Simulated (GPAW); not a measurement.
Planning a run of GPAW 26.7.0 on CaI2 (2H monolayer). The input:

```python
import json
import numpy as np
from gpaw.mpi import world
from gpaw.response.g0w0 import G0W0

gw = G0W0('full.gpw',
    filename='gw',
    kpts=[0, 6],
    bands=(10, 14),
    ecut=80.0,
    truncation='2D',
    integrate_gamma='sphere',
    q0_correction=True,
    frequencies={'type': 'nonlinear', 'domega0': 0.15, 'omega2': 15.0},
    eta=0.1,
    nblocksmax=True,
    ecut_extrapolation=True)
gw.calculate()
res = {mode: {k: v for k, v in r.items() if k != 'sigma_eskwn'}
       for mode, r in gw.all_results.items()}

if world.rank == 0:
    with open('result.json', 'w') as f:
        json.dump(res, f, default=lambda x: x.tolist())
```

```sh
mpirun -n 4 gpaw python run.py
```

The stored states that it reads are on a 6×6×1 mesh. The cell holds 3 atoms: 1 Ca and 2 I. Its edges and angles: a = 4.211 Å, b = 4.211 Å, c = 15.000 Å, α = 90.0°, β = 90.0°, γ = 120.0°. Vacuum lies along c.

Question: Estimate wall time and host memory on 4 MPI ranks of Arm Neoverse V1, shared host.

It took 9.1 min; on shared hardware allow 4.6 min to 18 min. Peak host memory was 3.8 GiB.

The screening grows as filled bands × empty bands × pairs of k points, times the square of the screening basis for the matrix.

[Paths, hosts, dates, memory and timing lines, banners, echoed tables and standing remarks are left out of the program output.]

[Logs are printed without paths, hosts, clocks, repeated set-up lines and the standing remarks that a program may print on its own settings, such as how far it seeks lower states.]

[Runs of the session that timed out or met a known fault of the program may be left out.]

[Hosts, paths, dates, database ids (printed as entryN), source tags and the programs' standing remarks are cut or masked in the printed files.]
